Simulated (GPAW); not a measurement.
# Settings that the conductance of a Sn chain with one bond drawn out by 1.4 Å needs, part 2 of 5

Aim: the cheapest settings that leave the conductance of a Sn chain with one bond drawn out by 1.4 Å unchanged.

GPAW 26.7.0; GPAW LCAO, PAW setups; Landauer transmission from Green's functions with principal layers (ASE), zero bias.

So far, conductance (G₀): step 2 (the reference run) 0.793; step 3 (k-points along the lead 2) 0.727; step 4 (k-points along the lead 4) 0.801; step 5 (k-points along the lead 8) 0.784.

## (6) Varying the k-points along the lead: lead_nz = 30

File run.py:

```python
import json
import numpy as np
from ase import Atoms
from ase.transport.calculators import TransportCalculator
from gpaw import GPAW, FermiDirac
from gpaw.lcao.tools import get_lcao_hamiltonian
from scipy.linalg import eigh

# The junction with lead layers at both ends, along the third cell vector
device = Atoms(
    ['Sn', 'Sn', 'Sn', 'Sn', 'Sn', 'Sn', 'Sn', 'Sn', 'Sn', 'Sn'],
    positions=[
        [4.50000, 4.50000, 1.37500],
        [4.50000, 4.50000, 4.12500],
        [4.50000, 4.50000, 6.87500],
        [4.50000, 4.50000, 9.62500],
        [4.50000, 4.50000, 12.37500],
        [4.50000, 4.50000, 16.52500],
        [4.50000, 4.50000, 19.27500],
        [4.50000, 4.50000, 22.02500],
        [4.50000, 4.50000, 24.77500],
        [4.50000, 4.50000, 27.52500]],
    cell=[[9.0, 0.0, 0.0], [0.0, 9.0, 0.0], [0.0, 0.0, 28.9]],
    pbc=True)

# One principal layer of the lead: the first 3 atoms of the device
lead = Atoms(
    ['Sn', 'Sn', 'Sn'],
    positions=[
        [4.50000, 4.50000, 1.37500],
        [4.50000, 4.50000, 4.12500],
        [4.50000, 4.50000, 6.87500]],
    cell=[[9.0, 0.0, 0.0], [0.0, 9.0, 0.0], [0.0, 0.0, 8.25]],
    pbc=True)

settings = dict(mode='lcao', basis='szp(dzp)', xc='LDA', h=0.2,
                occupations=FermiDirac(0.1), maxiter=250,
                mixer=dict(beta=0.1, nmaxold=8, weight=100.0),
                convergence=dict(density=0.0001))
energies = np.arange(-2, 2 + 1e-9, 0.05)
eta = 0.0001
n1, n2 = 1, 1
# k and -k transmit alike, so half of the mesh across the current serves
mesh = [(i, j) for i in range(n1) for j in range(n2) if (i, j) <= (-i % n1, -j % n2)]
weights = np.array([1 if (i, j) == (-i % n1, -j % n2) else 2 for i, j in mesh]) / (n1 * n2)


def ground_state(atoms, size, txt):
    atoms.calc = GPAW(kpts={'size': size, 'gamma': True}, symmetry={'tolerance': 1e-3}, txt=txt, **settings)
    atoms.get_potential_energy()
    return atoms.calc.get_fermi_level()


def blocks(atoms, fermi, points, nz, cells):
    """H - E_F S and S between cell 0 and the cells above it, at each point across the current."""
    kz = np.arange(nz) / nz
    calc = atoms.calc.fixed_density(kpts=[(*k, z) for k in points for z in kz], symmetry='off', txt=None)
    H, S = get_lcao_hamiltonian(calc)
    H = (H - fermi * S).reshape(len(H), len(points), nz, *S.shape[1:])
    S = S.reshape(H.shape[1:])
    phases = [np.exp(-2j * np.pi * kz * R) / nz for R in cells]
    return [(np.einsum('skzij,z->ksij', H, p), np.einsum('kzij,z->kij', S, p)) for p in phases]


def pair(a, b):
    return np.block([[a, b], [b.T.conj(), a]])


def count_channels(h, s, cells, nk=240):
    """Half the number of times that the lead's bands cross each energy, unfolded to its shortest repeat."""
    b = len(h) // cells
    bands = []
    for k in (np.arange(nk + 1) + 0.5) / nk:
        hk, sk = h[:b, :b].copy(), s[:b, :b].copy()
        for R in range(1, cells):
            phase, block = np.exp(2j * np.pi * k * R), slice(R * b, (R + 1) * b)
            hk += h[:b, block] * phase + (h[:b, block] * phase).T.conj()
            sk += s[:b, block] * phase + (s[:b, block] * phase).T.conj()
        bands.append(eigh(hk, sk, eigvals_only=True))
    below = np.array(bands)[:, :, None] < energies
    return (below[1:] != below[:-1]).sum((0, 1)) / 2


fermi_lead = ground_state(lead, (1, 1, 30), 'lead.txt')
fermi_device = ground_state(device, (1, 1, 3), 'device.txt')
T, channels, eigen, tail, misfit, shifts = [], [], [], 0.0, 0.0, []
for first in range(0, len(mesh), 1111):
    points = [(i / n1, j / n2) for i, j in mesh[first:first + 1111]]
    (H0k, S0k), (H1k, S1k), (H2k, _) = blocks(lead, fermi_lead, points, 5, range(3))
    [(Hk, Sk)] = blocks(device, fermi_device, points, 2, [0])
    tail = max(tail, abs(H2k).max())
    for H0, S0, H1, S1, H, S in zip(H0k, S0k, H1k, S1k, Hk, Sk):
        n = len(S0)
        # Shift the lead onto the potential of the device's first layer
        shift = ((H[:, 0, 0] - H0[:, 0, 0]) / S0[0, 0]).real.mean()
        shifts.append(shift)
        misfit = max(misfit, abs(H[:, :n, :n] - H0 - shift * S0).max())
        Tk, Ck, Ek = [], [], []
        for s in range(len(H)):
            t = s % len(H0)  # a lead without moments serves both spins
            h1, s1 = pair(H0[t] + shift * S0, H1[t] + shift * S1), pair(S0, S1)
            leads = dict(h1=h1, s1=s1, energies=energies, eta=eta, eta1=eta, eta2=eta)
            calc = TransportCalculator(h=H[s], s=S, eigenchannels=0, **leads)
            Tk.append(calc.get_transmission())
            Ck.append(count_channels(h1, s1, 6))
        T.append(Tk)
        channels.append(Ck)
        eigen.append(Ek)
T, channels = np.array(T), np.array(channels)
mean, open_channels = np.einsum('kse,k->se', T, weights), np.einsum('kse,k->se', channels, weights)

print(f'basis functions: device {len(S)}, principal layer {n}')
print(f'Fermi level: lead {fermi_lead:.4f} eV, device {fermi_device:.4f} eV; lead shifted by {np.mean(shifts):.4f} eV')
print(f'largest coupling past the next layer {tail:.2e} eV, largest misfit of the first layer {misfit:.3f} eV')
print('  E-E_F (eV)   ' + 'T (one spin)  channels')
for e, t, c in zip(energies, mean.T, open_channels.T):
    print(f'{e:10.3f}  ', *[f'{x:11.4e}' for x in t], *[f'{x:9.4f}' for x in c])

kT = 8.617333e-5 * 200
fine = np.linspace(energies[0], energies[-1], 4001)
both = np.exp(np.interp(fine, energies, np.log(np.maximum(mean.sum(0) * 2 / len(mean), 1e-30))))
fermi = lambda mu: 1 / (1 + np.exp(np.clip((fine - mu) / kT, -200, 200)))
slope = fermi(0) * (1 - fermi(0)) / kT
G = np.trapezoid(both * slope, fine) / 2
seebeck = -np.trapezoid(both * slope * fine, fine) / (2 * G * 200) * 1e6
print(f'conductance at 200 K: {G:.5g} G0 a cell; thermopower {seebeck:.4g} uV/K')
bias = [0.1, 0.2, 0.5, 1.0, 1.5, 2.0]
current = [38.74 * np.trapezoid(both * (fermi(V / 2) - fermi(-V / 2)), fine) for V in bias]
for V, I in zip(bias, current):
    print(f'current from the zero-bias T(E) at {V} V: {I:.5g} uA')
zero = abs(energies).argmin()
json.dump(dict(energies=energies.tolist(), T=mean.tolist(), channels=open_channels.tolist(), G=G, seebeck=seebeck,
               bias=bias, current=current, tail=tail, misfit=misfit, shift=np.mean(shifts), n_device=len(S), n_lead=n,
               fermi=[fermi_lead, fermi_device], energy=device.get_potential_energy(),
               moments=device.get_magnetic_moments().tolist(), mesh=mesh, weights=weights.tolist(),
               T_k=T[:, :, zero].tolist(), eigen=np.array(eigen[0]).tolist()), open('result.json', 'w'))
```

Run with:

```console
OMP_NUM_THREADS=1 OPENBLAS_NUM_THREADS=2 python run.py
```

Output:

```text
basis functions: device 140, principal layer 42
Fermi level: lead -3.4941 eV, device -3.4520 eV; lead shifted by -0.0012 eV
largest coupling past the next layer 3.66e-07 eV, largest misfit of the first layer 0.080 eV
  E-E_F (eV)   T (one spin)  [channel counts left out]
    -2.000    2.1499e-01
    -1.950    2.2135e-01
    -1.900    2.2736e-01
[...]
1.950    6.7899e-01
     2.000    6.7929e-01
conductance at 200 K: 0.79224 G0 a cell; thermopower -1.061 uV/K
current from the zero-bias T(E) at 0.1 V: 6.1265 uA
current from the zero-bias T(E) at 0.2 V: 12.184 uA
current from the zero-bias T(E) at 0.5 V: 29.405 uA
current from the zero-bias T(E) at 1.0 V: 53.957 uA
current from the zero-bias T(E) at 1.5 V: 74.502 uA
current from the zero-bias T(E) at 2.0 V: 93.08 uA
```

It took 24 s on 2 threads of Intel Xeon 6975P-C (Granite Rapids), shared host; peak memory 0.96 GiB.

The conductance equals that of the base run to 0.2 %.

## (7) Convergence in the k-points along the lead

The runs and the base run on one axis.

This step: convergence of the conductance (GPAW 26.7.0).

Table of conductance by k-points along the lead:

```csv
k-points along the lead,conductance (G₀)
2.0,0.727
4.0,0.801
8.0,0.784
14.0,0.793
30.0,0.792
```

## (8) Varying the lead periods between scatterer and principal layer, 6 atoms: buffer = 0

Lead periods next to the scatterer let its potential die away before the semi-infinite lead is joined.

This step: GPAW LCAO, PAW setups; Landauer transmission from Green's functions with principal layers (ASE), zero bias (GPAW 26.7.0).

System of this step: Sn chain with one bond drawn out by 1.4 Å. The cell holds 6 atoms: 6 Sn. Its edges and angles: a = 9.000 Å, b = 9.000 Å, c = 17.900 Å, α = 90.0°, β = 90.0°, γ = 90.0°. Regions: left lead, 3 atoms (3 Sn); right lead, 3 atoms (3 Sn). Vacuum lies along a and b. The structure is stacked along c, and the current runs across the ab planes.

Changes to run.py since step 6:

```diff
@@ -10,3 +10,3 @@
 device = Atoms(
-    ['Sn', 'Sn', 'Sn', 'Sn', 'Sn', 'Sn', 'Sn', 'Sn', 'Sn', 'Sn'],
+    ['Sn', 'Sn', 'Sn', 'Sn', 'Sn', 'Sn'],
     positions=[
@@ -15,10 +15,6 @@
         [4.50000, 4.50000, 6.87500],
-        [4.50000, 4.50000, 9.62500],
-        [4.50000, 4.50000, 12.37500],
-        [4.50000, 4.50000, 16.52500],
-        [4.50000, 4.50000, 19.27500],
-        [4.50000, 4.50000, 22.02500],
-        [4.50000, 4.50000, 24.77500],
-        [4.50000, 4.50000, 27.52500]],
-    cell=[[9.0, 0.0, 0.0], [0.0, 9.0, 0.0], [0.0, 0.0, 28.9]],
+        [4.50000, 4.50000, 11.02500],
+        [4.50000, 4.50000, 13.77500],
+        [4.50000, 4.50000, 16.52500]],
+    cell=[[9.0, 0.0, 0.0], [0.0, 9.0, 0.0], [0.0, 0.0, 17.9]],
     pbc=True)
@@ -83,4 +79,4 @@
 
-fermi_lead = ground_state(lead, (1, 1, 30), 'lead.txt')
-fermi_device = ground_state(device, (1, 1, 3), 'device.txt')
+fermi_lead = ground_state(lead, (1, 1, 14), 'lead.txt')
+fermi_device = ground_state(device, (1, 1, 4), 'device.txt')
 T, channels, eigen, tail, misfit, shifts = [], [], [], 0.0, 0.0, []
```

Output:

```text
basis functions: device 84, principal layer 42
Fermi level: lead -3.4937 eV, device -3.4061 eV; lead shifted by -0.0221 eV
largest coupling past the next layer 3.66e-07 eV, largest misfit of the first layer 1.595 eV
  E-E_F (eV)   T (one spin)  [channel counts left out]
    -2.000    1.9963e-01
    -1.950    2.0658e-01
    -1.900    2.1323e-01
    -1.850    2.1963e-01
    -1.800    2.2581e-01
    -1.750    2.3180e-01
    -1.700    2.3760e-01
    -1.650    2.4325e-01
    -1.600    2.4875e-01
    -1.550    2.5411e-01
    -1.500    2.5934e-01
    -1.450    2.6445e-01
    -1.400    2.6945e-01
    -1.350    2.7434e-01
    -1.300    2.7912e-01
    -1.250    2.8381e-01
[...]
1.650    6.6217e-01
     1.700    6.6533e-01
     1.750    6.6842e-01
     1.800    6.7141e-01
     1.850    6.7422e-01
     1.900    6.7683e-01
     1.950    6.7917e-01
     2.000    6.8118e-01
conductance at 200 K: 0.74714 G0 a cell; thermopower 0.1342 uV/K
current from the zero-bias T(E) at 0.1 V: 5.7832 uA
current from the zero-bias T(E) at 0.2 V: 11.532 uA
current from the zero-bias T(E) at 0.5 V: 28.238 uA
current from the zero-bias T(E) at 1.0 V: 52.715 uA
current from the zero-bias T(E) at 1.5 V: 72.939 uA
current from the zero-bias T(E) at 2.0 V: 91.397 uA
```

Elapsed: 14 s, on 2 threads; peak memory 0.67 GiB.

Numbers from this step:

```yaml
conductance: 0.7471 G₀
largest_misfit_of_the_first_principal_layer: 1.595 eV
shift_that_aligns_the_lead: -0.02206 eV
basis_functions_of_the_junction: 84
transmission_at_the_fermi_level_one_spin: 0.7484
```

One spin. Table of transmission, zone mean by energy, zero at the Fermi level:

```
energy (eV)  transmission, zone mean
      -2.00                    0.200
      -1.85                    0.220
      -1.70                    0.238
      -1.60                    0.249
      -1.45                    0.264
      -1.30                    0.279
      -1.15                    0.293
      -1.05                    0.302
      -0.90                    0.314
      -0.75                    0.334
      -0.60                    0.401
      -0.50                    0.472
      -0.35                    0.602
      -0.20                    0.707
      -0.05                    0.747
       0.00                    0.748
       0.05                    0.745
       0.20                    0.720
       0.35                    0.690
       0.50                    0.665
       0.60                    0.652
       0.75                    0.640
       0.90                    0.635
       1.05                    0.634
       1.15                    0.636
       1.30                    0.642
       1.45                    0.650
       1.60                    0.659
       1.70                    0.665
       1.85                    0.674
       2.00                    0.681
```

Not self-consistent under bias; the bias window is split evenly. Current through one cell, from the zero-bias transmission against bias:

| bias (V) | current through one cell, from the zero-bias transmission (μA) |
| --- | --- |
| 0.100 | 5.78 |
| 0.200 | 11.5 |
| 0.500 | 28.2 |
| 1.000 | 52.7 |
| 1.500 | 72.9 |
| 2.000 | 91.4 |

The conductance, 0.747 G₀, lies 5.8 % below that of the base run. Couplings past the next layer reach 3.7e-7 eV, small enough to drop; the matrix elements of the cell's first layer differ from the bulk lead's by up to 1.6 eV. That layer keeps its own values in the calculation, and only beyond it is the lead taken as perfect.

## (9) Lead periods between scatterer and principal layer, 8 atoms: buffer = 1

System of this step: Sn chain with one bond drawn out by 1.4 Å. The cell holds 8 atoms: 8 Sn. Cell: a = 9.000 Å, b = 9.000 Å, c = 23.400 Å, α = 90.0°, β = 90.0°, γ = 90.0°. Regions: left lead, 4 atoms (4 Sn); right lead, 4 atoms (4 Sn). Vacuum lies along a and b. The structure is stacked along c, and the current runs across the ab planes.

Changes to run.py since step 8:

```diff
@@ -10,3 +10,3 @@
 device = Atoms(
-    ['Sn', 'Sn', 'Sn', 'Sn', 'Sn', 'Sn'],
+    ['Sn', 'Sn', 'Sn', 'Sn', 'Sn', 'Sn', 'Sn', 'Sn'],
     positions=[
@@ -15,6 +15,8 @@
         [4.50000, 4.50000, 6.87500],
-        [4.50000, 4.50000, 11.02500],
+        [4.50000, 4.50000, 9.62500],
         [4.50000, 4.50000, 13.77500],
-        [4.50000, 4.50000, 16.52500]],
-    cell=[[9.0, 0.0, 0.0], [0.0, 9.0, 0.0], [0.0, 0.0, 17.9]],
+        [4.50000, 4.50000, 16.52500],
+        [4.50000, 4.50000, 19.27500],
+        [4.50000, 4.50000, 22.02500]],
+    cell=[[9.0, 0.0, 0.0], [0.0, 9.0, 0.0], [0.0, 0.0, 23.4]],
     pbc=True)
@@ -80,3 +82,3 @@
 fermi_lead = ground_state(lead, (1, 1, 14), 'lead.txt')
-fermi_device = ground_state(device, (1, 1, 4), 'device.txt')
+fermi_device = ground_state(device, (1, 1, 3), 'device.txt')
 T, channels, eigen, tail, misfit, shifts = [], [], [], 0.0, 0.0, []
```

Output:

```text
basis functions: device 112, principal layer 42
Fermi level: lead -3.4937 eV, device -3.4352 eV; lead shifted by -0.0236 eV
largest coupling past the next layer 3.66e-07 eV, largest misfit of the first layer 0.222 eV
  E-E_F (eV)   T (one spin)  [channel counts left out]
    -2.000    2.1941e-01
    -1.950    2.2507e-01
    -1.900    2.3054e-01
    -1.850    2.3586e-01
    -1.800    2.4108e-01
    -1.750    2.4622e-01
    -1.700    2.5131e-01
    -1.650    2.5636e-01
    -1.600    2.6139e-01
    -1.550    2.6641e-01
    -1.500    2.7142e-01
    -1.450    2.7642e-01
    -1.400    2.8143e-01
    -1.350    2.8643e-01
    -1.300    2.9143e-01
    -1.250    2.9642e-01
[...]
1.650    6.7109e-01
     1.700    6.7376e-01
     1.750    6.7607e-01
     1.800    6.7798e-01
     1.850    6.7944e-01
     1.900    6.8040e-01
     1.950    6.8085e-01
     2.000    6.8074e-01
conductance at 200 K: 0.82027 G0 a cell; thermopower -0.3349 uV/K
current from the zero-bias T(E) at 0.1 V: 6.3447 uA
current from the zero-bias T(E) at 0.2 V: 12.627 uA
current from the zero-bias T(E) at 0.5 V: 30.562 uA
current from the zero-bias T(E) at 1.0 V: 56.074 uA
current from the zero-bias T(E) at 1.5 V: 77.171 uA
current from the zero-bias T(E) at 2.0 V: 96.066 uA
```

The job ended after 16 s (2 threads; peak memory 0.81 GiB).

Numbers from this step:

* conductance: 0.8203 G₀
* largest misfit of the first principal layer: 0.2224 eV
* shift that aligns the lead: -0.02355 eV
* basis functions of the junction: 112
* transmission at the Fermi level (one spin): 0.8226

One spin. Table of transmission, zone mean by energy, zero at the Fermi level:

```
energy (eV)  transmission, zone mean
      -2.00                    0.219
      -1.90                    0.231
      -1.80                    0.241
      -1.70                    0.251
      -1.55                    0.266
      -1.45                    0.276
      -1.35                    0.286
      -1.25                    0.296
      -1.15                    0.306
      -1.05                    0.316
      -0.90                    0.331
      -0.80                    0.340
      -0.70                    0.386
      -0.60                    0.436
      -0.50                    0.495
      -0.40                    0.570
      -0.25                    0.700
      -0.15                    0.774
      -0.05                    0.816
       0.00                    0.823
       0.05                    0.821
       0.15                    0.799
       0.25                    0.765
       0.40                    0.714
       0.50                    0.687
       0.60                    0.666
       0.70                    0.652
       0.80                    0.643
       0.90                    0.638
       1.05                    0.638
       1.15                    0.641
       1.25                    0.645
       1.35                    0.651
       1.45                    0.658
       1.55                    0.665
       1.70                    0.674
       1.80                    0.678
       1.90                    0.680
       2.00                    0.681
```

Not self-consistent under bias; the bias window is split evenly. Current through one cell, from the zero-bias transmission against bias:

| bias (V) | current through one cell, from the zero-bias transmission (μA) |
| --- | --- |
| 0.100 | 6.34 |
| 0.200 | 12.6 |
| 0.500 | 30.6 |
| 1.000 | 56.1 |
| 1.500 | 77.2 |
| 2.000 | 96.1 |

The conductance, 0.820 G₀, lies 3.4 % above that of the base run. Couplings past the next layer reach 3.7e-7 eV, small enough to drop; the matrix elements of the cell's first layer differ from the bulk lead's by up to 0.22 eV. That layer keeps its own values in the calculation, and only beyond it is the lead taken as perfect.

## (10) Varying the lead periods between scatterer and principal layer, 14 atoms: buffer = 4

System of this step: Sn chain with one bond drawn out by 1.4 Å. The cell holds 14 atoms: 14 Sn. Its edges and angles: a = 9.000 Å, b = 9.000 Å, c = 39.900 Å, α = 90.0°, β = 90.0°, γ = 90.0°. Regions: left lead, 7 atoms (7 Sn); right lead, 7 atoms (7 Sn). Vacuum lies along a and b. The structure is stacked along c, and the current runs across the ab planes.

Changes to run.py since step 9:

```diff
@@ -10,3 +10,3 @@
 device = Atoms(
-    ['Sn', 'Sn', 'Sn', 'Sn', 'Sn', 'Sn', 'Sn', 'Sn'],
+    ['Sn', 'Sn', 'Sn', 'Sn', 'Sn', 'Sn', 'Sn', 'Sn', 'Sn', 'Sn', 'Sn', 'Sn', 'Sn', 'Sn'],
     positions=[
@@ -16,7 +16,13 @@
         [4.50000, 4.50000, 9.62500],
-        [4.50000, 4.50000, 13.77500],
-        [4.50000, 4.50000, 16.52500],
-        [4.50000, 4.50000, 19.27500],
-        [4.50000, 4.50000, 22.02500]],
-    cell=[[9.0, 0.0, 0.0], [0.0, 9.0, 0.0], [0.0, 0.0, 23.4]],
+        [4.50000, 4.50000, 12.37500],
+        [4.50000, 4.50000, 15.12500],
+        [4.50000, 4.50000, 17.87500],
+        [4.50000, 4.50000, 22.02500],
+        [4.50000, 4.50000, 24.77500],
+        [4.50000, 4.50000, 27.52500],
+        [4.50000, 4.50000, 30.27500],
+        [4.50000, 4.50000, 33.02500],
+        [4.50000, 4.50000, 35.77500],
+        [4.50000, 4.50000, 38.52500]],
+    cell=[[9.0, 0.0, 0.0], [0.0, 9.0, 0.0], [0.0, 0.0, 39.9]],
     pbc=True)
@@ -82,3 +88,3 @@
 fermi_lead = ground_state(lead, (1, 1, 14), 'lead.txt')
-fermi_device = ground_state(device, (1, 1, 3), 'device.txt')
+fermi_device = ground_state(device, (1, 1, 2), 'device.txt')
 T, channels, eigen, tail, misfit, shifts = [], [], [], 0.0, 0.0, []
```

Output:

```text
basis functions: device 196, principal layer 42
Fermi level: lead -3.4937 eV, device -3.4630 eV; lead shifted by -0.0000 eV
largest coupling past the next layer 3.66e-07 eV, largest misfit of the first layer 0.014 eV
  E-E_F (eV)   T (one spin)  [channel counts left out]
    -2.000    2.1371e-01
    -1.950    2.1957e-01
    -1.900    2.2517e-01
[...]
1.950    6.8295e-01
     2.000    6.8340e-01
conductance at 200 K: 0.79726 G0 a cell; thermopower -0.4502 uV/K
current from the zero-bias T(E) at 0.1 V: 6.1632 uA
current from the zero-bias T(E) at 0.2 V: 12.246 uA
current from the zero-bias T(E) at 0.5 V: 29.413 uA
current from the zero-bias T(E) at 1.0 V: 53.816 uA
current from the zero-bias T(E) at 1.5 V: 74.459 uA
current from the zero-bias T(E) at 2.0 V: 93.19 uA
```

The job ended after 35 s (2 threads; peak memory 1.2 GiB).

One spin. The transmission, zone mean by energy, zero at the Fermi level:

```csv
energy (eV),"transmission, zone mean"
-2.00,0.214
-1.90,0.225
-1.80,0.236
-1.70,0.246
-1.55,0.260
-1.45,0.270
-1.35,0.279
-1.25,0.288
-1.15,0.298
-1.05,0.306
-0.90,0.320
-0.80,0.328
-0.70,0.367
-0.60,0.419
-0.50,0.477
-0.40,0.538
-0.25,0.655
-0.15,0.738
-0.05,0.791
0.00,0.800
0.05,0.798
0.15,0.772
0.25,0.736
0.40,0.691
0.50,0.672
0.60,0.659
0.70,0.651
0.80,0.645
0.90,0.642
1.05,0.641
1.15,0.643
1.25,0.646
1.35,0.650
1.45,0.657
1.55,0.664
1.70,0.673
1.80,0.678
1.90,0.682
2.00,0.683
```

The conductance, 0.797 G₀, lies 0.5 % above that of the base run. Couplings past the next layer reach 3.7e-7 eV, small enough to drop; the matrix elements of the cell's first layer differ from the bulk lead's by up to 0.014 eV. That layer keeps its own values in the calculation, and only beyond it is the lead taken as perfect.

(Part 2 of 5 ends here.)

[Logs are printed without paths, hosts, clocks, repeated set-up lines and the standing remarks that a program may print on its own settings, such as how far it seeks lower states.]

[Hosts, paths, dates, database ids (printed as entryN), source tags and the programs' standing remarks are cut or masked in the printed files.]
